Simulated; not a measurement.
## What ZnH2 (model cell, started as CdI2 type) distorts into

Aim: this structure of ZnH2 (model cell, started as CdI2 type) is to be tested for unstable modes, and one is followed downhill.

Program: an electronic-structure code. Level of theory: DFT PBEsol, scalar-relativistic, plane waves, PAW. Results are calculated unless marked as measured.

This is a report of a sequence of runs, with most program output left out.

The structure was built from a prototype and need not be the compound's stable phase.

### 1. The structure

The structure is trigonal, space group P-3m1 (No. 164). The conventional cell has a = 2.737 Å, b = 2.737 Å, c = 4.312 Å, α = 90.00°, β = 90.00°, γ = 120.00°. Nearest to Zn lie 6 H at 1.86 Å. Nearest to H lie 3 Zn at 1.86 Å. Farther neighbours are not listed.

### 2. Response at finite wavevector

The cell comes from relaxations at this level that are not shown. Stability and thermal properties need the whole zone. Linear response on a 3×3×2 q mesh gives force constants as far as a supercell of that size would, and the tensors from the zone-centre run are typed in so that the long-range dipole term is interpolated apart.

Input file input.yaml:

```yaml
crystal:
  lattice:
    - [2.7370947116, 0.0, 0.0]
    - [-1.3685473558, 2.3703935528, 0.0]
    - [0.0, 0.0, 4.3124488897]
  atoms:
    - { symbol: Zn, position: [0.0, 0.0, 0.0] }
    - { symbol: H, position: [0.3333333333, 0.6666666667, 0.2281829056] }
    - { symbol: H, position: [0.6666666667, 0.3333333333, 0.7718170944] }
kpoints:
  mp_grid: { grid: [12, 12, 6] }
hamiltonian:
  xc: pbesol
scf:
  occupations: { method: fixed }
output:
  eigenvalues: true
phonons:
  method: dfpt
  qmesh: [3, 3, 2]
  temperatures: { t_max: 1000, t_step: 50 }
  qpath:
    path:
      - [[0.0, 0.0, 0.0], [0.5, 0.0, 0.0], [0.33333333, 0.33333333, 0.0], [0.0, 0.0, 0.0], [0.0, 0.0, 0.5], [0.5, 0.0, 0.5], [0.33333333, 0.33333333, 0.5], [0.0, 0.0, 0.5]]
      - [[0.5, 0.0, 0.5], [0.5, 0.0, 0.0]]
      - [[0.33333333, 0.33333333, 0.5], [0.33333333, 0.33333333, 0.0]]
    npoints: 10
  non_analytic_term:
    high_frequency_dielectric_tensor: [[9.0778, 0.0, 0.0], [0.0, 9.0778, 0.0], [0.0, 0.0, 3.833]]
    born_effective_charges:
      - { species: Zn, tensor: [[2.4783, 0.0, 0.0], [0.0, 2.4783, 0.0], [0.0, 0.0, 0.7155]] }
      - { species: H, tensor: [[-1.2391, 0.0, 0.0], [0.0, -1.2391, 0.0], [0.0, 0.0, -0.3577]] }
      - { species: H, tensor: [[-1.2391, 0.0, 0.0], [0.0, -1.2391, 0.0], [0.0, 0.0, -0.3577]] }
    source: "zone-centre run at this cell"
```

Run with:

```console
$ dft run input.yaml --threads 4 --pin off --max-ram 7168MiB --backend cpu --events-out ev --progress --plain --runs-dir out
```

The job ended after 2.3 min (4 threads of Arm Neoverse N1, shared host; peak memory 0.66 GiB).

This step gave:

| Quantity | Value |
| --- | --- |
| gap on the k-mesh | 1.795 eV |
| volume per atom | 9.326 Å³ |
| sum-rule residual before enforcement | 6.34e-6 eV/Å² |
| lowest frequency on the path | -28.13 cm⁻¹ |
| point group | -3m |
| highest frequency on the path or at a solved wavevector | 1139 cm⁻¹ |
| highest optical mode at the zone centre (no LO-TO term) | 1139 cm⁻¹ |
| lowest optical zone-centre mode | 417.0 cm⁻¹ |
| lowest mode on the q mesh (acoustic modes at Γ apart) | -28.13 cm⁻¹ |

Frequencies (cm⁻¹) solved at each irreducible wavevector; negative means imaginary. Frequencies by wavevector, by row:

```
q in reciprocal lattice units  star  mode 1  mode 2  mode 3  mode 4  mode 5  mode 6  mode 7  mode 8  mode 9
                        0 0 0     1       0       0       0     417     417   932.8   989.3   989.3    1139
                     0 0 -0.5     1    24.6    24.6    44.5   455.2   455.2   986.5   986.5    1006    1137
                   0 0.3333 0     6    52.7    64.3   193.1   535.9   799.8   964.8     978    1072    1115
                0 0.3333 -0.5     6    62.3    63.4   189.6   544.4   789.5   958.1   968.1    1078    1120
              0.3333 0.3333 0     2   -28.1   163.5   163.5   721.7   721.7   940.3    1072    1072    1123
           0.3333 0.3333 -0.5     2   -21.2   163.4   163.4   689.3   689.3   934.1    1084    1084    1118
```

Interpolated from a 3×3×2 q mesh, rough between the solved points, with the LO-TO term (at Γ the limit along the path; where Γ stands inside the path, tables give the limit on arrival). Phonon branches along the path, in cm⁻¹:

```
    point  branch 1  branch 2  branch 3  branch 4  branch 5  branch 6  branch 7  branch 8  branch 9
        Γ         0         0         0       417       884       933       989       989      1139
  halfway        45        56       168       515       806       958       963      1066      1118
        M        32        85       210       551       844       922      1006      1075      1123
  halfway        11       118       196       637       822       880      1043      1104      1108
        K       -28       164       164       722       722       940      1072      1072      1123
  halfway        31        90       173       631       791       820      1061      1064      1111
        Γ         0         0         0       417       884       933       989       989      1139
  halfway        18        18        32       436       436       988       988      1001      1138
        A        25        25        44       455       455       986       986      1006      1137
  halfway        43        68       166       532       799       921       955      1089      1120
        L        44        87       206       551       815       936       994      1078      1124
  halfway        28       120       193       616       807       866      1054      1100      1113
        H       -21       163       163       689       689       934      1084      1084      1118
  halfway        40        91       171       643       766       819      1040      1085      1114
        A        25        25        44       455       455       986       986      1006      1137
jump to L        44        87       206       551       815       936       994      1078      1124
  halfway        38        86       208       551       829       929      1000      1076      1123
        M        32        85       210       551       844       922      1006      1075      1123
jump to H       -21       163       163       689       689       934      1084      1084      1118
  halfway       -25       163       163       706       706       937      1078      1078      1120
        K       -28       164       164       722       722       940      1072      1072      1123
```

Symmetry leaves 6 wavevectors to solve. The lowest mode among them, the acoustic zeros apart, lies at q = (0.333, 0.333, 0) and is imaginary, 28.1i cm⁻¹, so the energy falls along it.

### 3. The mode frozen in, largest atomic shift 0 Å

The mode followed lies at q = (0.333, 0.333, 0) with frequency 28.1i cm⁻¹, the softest among the wavevectors solved. At small amplitude the distorted cell has space group no. 147 by a symmetry search on the positions. The undistorted cell that holds it gives the zero of energy on the same k mesh.

System of this step: ZnH2 (model cell, started as CdI2 type). It takes space group P-3m1 (No. 164, trigonal). Conventional cell: a = 2.737 Å, b = 2.737 Å, c = 4.312 Å, α = 90.00°, β = 90.00°, γ = 120.00°. Nearest to Zn lie 6 H at 1.86 Å. H has 3 Zn at 1.86 Å nearest. Farther neighbours are not listed.

Input file input.yaml:

```yaml
crystal:
  lattice:
    - [0.0, 0.0, 4.3124488897]
    - [4.1056420674, 2.3703935527, 0.0]
    - [0.0, 4.7407871056, 0.0]
  atoms:
    - { symbol: Zn, position: [0.0, 0.0, 0.0] }
    - { symbol: Zn, position: [0.0, 0.3333333333, 0.3333333333] }
    - { symbol: Zn, position: [0.0, 0.6666666667, 0.6666666667] }
    - { symbol: H, position: [0.2281829056, 0.0, 0.3333333333] }
    - { symbol: H, position: [0.2281829056, 0.3333333333, 0.6666666667] }
    - { symbol: H, position: [0.2281829056, 0.6666666667, 1.0] }
    - { symbol: H, position: [0.7718170944, 0.3333333333, 1.0] }
    - { symbol: H, position: [0.7718170944, 0.6666666667, 0.3333333333] }
    - { symbol: H, position: [0.7718170944, 0.0, 0.6666666667] }
kpoints:
  mp_grid: { grid: [6, 6, 6] }
hamiltonian:
  xc: pbesol
scf:
  occupations: { method: gaussian, width: 0.02 }
output:
  forces: true
  stress: true
  eigenvalues: true
```

Run time: 2.9 s. Hardware: 4 threads; peak memory 0.39 GiB; 9.5 s of CPU time.

This step gave:

```
pressure                         : -2.48e-5 GPa
gap on the k-mesh                : 1.798 eV
energy from the undistorted cell : 0 meV/atom
```

At this level the gap is 1.80 eV on the k-mesh of the self-consistent run, which can miss the band edges.

### 4. The mode frozen in, largest atomic shift 0.6 Å

The atoms are moved along the unstable eigenvector, the largest shift by 0.6 Å, with the cell fixed.

Input file input.yaml:

```yaml
crystal:
  lattice:
    - [0.0, 0.0, 4.3124488897]
    - [4.1056420674, 2.3703935527, 0.0]
    - [0.0, 4.7407871056, 0.0]
  atoms:
    - { symbol: Zn, position: [0.1391320652, -9.567e-07, 9.567e-07] }
    - { symbol: Zn, position: [1.85e-08, 0.3333333333, 0.3333333333] }
    - { symbol: Zn, position: [-0.1391320837, 0.6666676234, 0.66666571] }
    - { symbol: H, position: [0.2281824345, -0.0031374564, 0.3396088238] }
    - { symbol: H, position: [0.2281833767, 0.3396088238, 0.6635292115] }
    - { symbol: H, position: [0.2281829056, 0.6635281773, 0.9968621923] }
    - { symbol: H, position: [0.7718166233, 0.3270578428, 1.0031371149] }
    - { symbol: H, position: [0.7718175655, 0.6698041218, 0.3270578428] }
    - { symbol: H, position: [0.7718170944, 0.0031381492, 0.6698048146] }
kpoints:
  mp_grid: { grid: [6, 6, 6] }
hamiltonian:
  xc: pbesol
scf:
  occupations: { method: gaussian, width: 0.02 }
output:
  forces: true
  stress: true
  eigenvalues: true
```

The job ended after 4.1 s (4 threads; peak memory 0.41 GiB).

This step gave:

```
pressure                         : 1.172 GPa
gap on the k-mesh                : 1.818 eV
energy from the undistorted cell : -3.815 meV/atom
```

The energy, extrapolated to zero smearing, is -3.81 meV/atom against the undistorted cell.

The run ends at a pressure of 1.17 GPa, with forces up to 0.28 eV/Å.

### 5. Energy along the mode, all amplitudes (two of the runs are shown above)

An imaginary frequency means negative curvature, so the energy should fall and then rise again as anharmonic terms take over.

Numbers from this step:

```
depth at the lowest point sampled  : 3.815 meV/atom
largest atomic shift at that point : 0.6 Å
```

The energy from the parent by largest atomic shift:

```
largest atomic shift (Å)  energy from the parent (meV/atom)
                   0.000                                  0
                   0.040                             -0.034
                   0.080                             -0.134
                   0.140                             -0.387
                   0.220                             -0.852
                   0.320                              -1.50
                   0.450                              -2.35
                   0.600                              -3.81
```

Displacement at unit largest shift by atom:

```
atom  x (Å)  y (Å)  z (Å)  size
 Zn1   0.00   0.00   1.00  1.00
 Zn2   0.00   0.00   0.00  0.00
 Zn3   0.00   0.00  -1.00  1.00
  H4  -0.02   0.04   0.00  0.04
  H5   0.04   0.00   0.00  0.04
  H6  -0.02  -0.04   0.00  0.04
  H7  -0.04   0.00   0.00  0.04
  H8   0.02  -0.04   0.00  0.04
  H9   0.02   0.04   0.00  0.04
```

The lowest of the steps tried is the last one, at 0.6 Å, 3.81 meV/atom below the parent; the bottom of the well need not coincide with a step.

### 6. Relaxation from the frozen mode

Starting from the lowest point found, all atoms and the cell are let go, so that strain and other modes of the same symmetry can join in.

input.yaml: that of step 4 with these lines changed.

```diff
@@ -20,3 +20,3 @@
 scf:
-  occupations: { method: gaussian, width: 0.02 }
+  occupations: { method: fixed }
 output:
@@ -25 +25,6 @@
   eigenvalues: true
+relax:
+  adjacent_minimum: "off"
+  f_tol: 0.002
+  max_steps: 120
+  cell: { stress_tol: 0.03 }
```

Elapsed: 87 s, on 4 threads; peak memory 0.44 GiB.

The steps of the relaxation:

```
step  energy less that of the first step (eV)  largest force component (eV/Å)  pressure (GPa)  volume (Å³)
   1                                   0.0000                          0.2421            1.17        83.94
   2                                  -0.0626                          0.2151           -0.21        82.88
   3                                  -0.0765                          0.2058           -0.16        83.88
   4                                  -0.1482                          0.1609           -0.43        86.10
   5                                  -0.1896                          0.1714           -1.44        86.22
   6                                  -0.2582                          0.1047           -0.39        80.92
   7                                  -0.3247                          0.1907           -0.09        77.33
   8                                  -0.4018                          0.1897           -0.12        75.20
   9                                  -0.4840                          0.0962           -0.72        75.02
  10                                  -0.5239                          0.0419            0.82        73.42
  11                                  -0.1078                          0.5985           -2.37        78.11
  12                                  -0.5301                          0.0104           -0.09        74.25
  13                                  -0.5306                          0.0025            0.00        74.17
  14                                  -0.5306                          0.0006            0.00        74.17
  15                                  -0.5306                          0.0004            0.00        74.17
 16*                                  -0.5197                          0.0003           -0.09        74.17
  17                                  -0.5198                          0.0008           -0.01        74.09
 18*                                  -0.5197                          0.0008           -0.01        74.09
```

Relaxation steps marked * repeat the geometry before them on a plane-wave basis chosen anew for their cell, so energy and pressure can jump there. Relaxation step 11 was tried and not accepted.

The run keeps the 6 symmetry operations that it works with, so distortions that break them were not tested.

```
     cell as run  before  after   change
           a (Å)   4.312  4.100   -4.9 %
           b (Å)   4.741  4.568   -3.6 %
           c (Å)   4.741  4.568   -3.6 %
volume (Å³/atom)    9.33   8.23  -11.7 %
```

The atoms that moved most (Å, as changes of fractional coordinates times the final cell):

```
atom      dx      dy      dz  length
 Zn1   0.000   0.000   1.480   1.480
 Zn3   0.000   0.000  -1.480   1.480
  H4   0.016  -0.019   0.092   0.096
  H8  -0.016   0.019  -0.092   0.096
  H9  -0.008  -0.024  -0.092   0.096
  H6   0.008   0.024   0.092   0.096
  H7   0.025   0.005  -0.092   0.096
  H5  -0.025  -0.005   0.092   0.096
```

The relaxed structure:

```xyz
9
Lattice="0.0000 0.0000 4.1003 3.9558 2.2839 0.0000 0.0000 4.5678 0.0000" Properties=species:S:1:pos:R:3 pbc="T T T"
Zn    0.0000    0.0000    2.0502
Zn    1.3186    2.2839    0.0000
Zn    2.6372    4.5678   -2.0502
H     0.0041    1.5249    1.0280
H     1.3186    3.8018    1.0280
H     2.6331    6.0927    1.0280
H     1.3186    5.3338    3.0723
H     2.6331    3.0428    3.0723
H     0.0041    3.0428    3.0723
```

Numbers from this step:

| Quantity | Value |
| --- | --- |
| pressure | -0.007255 GPa |
| volume per atom | 8.232 Å³ |
| gap on the k-mesh | 0 eV |

The distorted start has space group P-3; the relaxation ends in P-31m.

### 7. The phases reached

The phases reached along the modes that were followed are set side by side.

Energies are those of the first relaxation, on the mesh of the frozen mode; space group, volume and gap are those of the last relaxation. Phases, by row:

```
                 mode frozen in  space group  energy from parent (meV/atom)  volume (Å³/atom)  gap on mesh (eV)  lowest zone-centre optical mode (cm⁻¹)  largest shift (Å)
                         parent        P-3m1                              0             9.326             1.795                                       –                  –
q = (0.333, 0.333, 0), 28i cm⁻¹        P-31m                         -61.56              8.23                 0                                       –               2.05
```

### 8. Outcome

| Item | Value |
| --- | --- |
| unstable mode of the parent | q = (0.333, 0.333, 0), 28i cm⁻¹ |
| depth at the lowest point sampled | 3.81 meV/atom |
| largest atomic shift at that point | 0.6 Å |
| space group reached (within 0.01 Å) | P-31m |
| energy gained over the parent (first relaxation, on the mesh of the frozen mode) | 61.6 meV/atom |
| volume per atom, phase reached | 8.23 Å³ |

Along this mode the structure falls into P-31m, 61.6 meV/atom below the parent. At the parent's cell the well is 3.815 meV/atom deep on the steps tried, with its lowest point at a shift of 0.6 Å. That is the last step tried, so the steps alone don't bracket the bottom of the well. Relaxing atoms and cell changes the gain by +57.75 meV/atom against the lowest step (energies at zero smearing). Most of the total comes from this relaxation. The modes of the phase reached were not computed on this path. Each path keeps the symmetry of its pattern, so a lower phase may lie along a pattern not tried. The q mesh stands for a supercell only 8.2 Å across, so branches between the solved wavevectors are rough. The program warns that the interpolation holds no quadrupole term, so branches close to Γ can be off in this crystal. The volume moved by more than a tenth on the k mesh of the start, so the energy gain is rough. The starting cell was built on a prototype and not taken from a measurement, so the phase need not exist.

[Logs are printed without paths, hosts, clocks, repeated set-up lines and the standing remarks that a program may print on its own settings, such as how far it seeks lower states.]

[Hosts, paths, dates, database ids (printed as entryN), source tags and the programs' standing remarks are cut or masked in the printed files.]
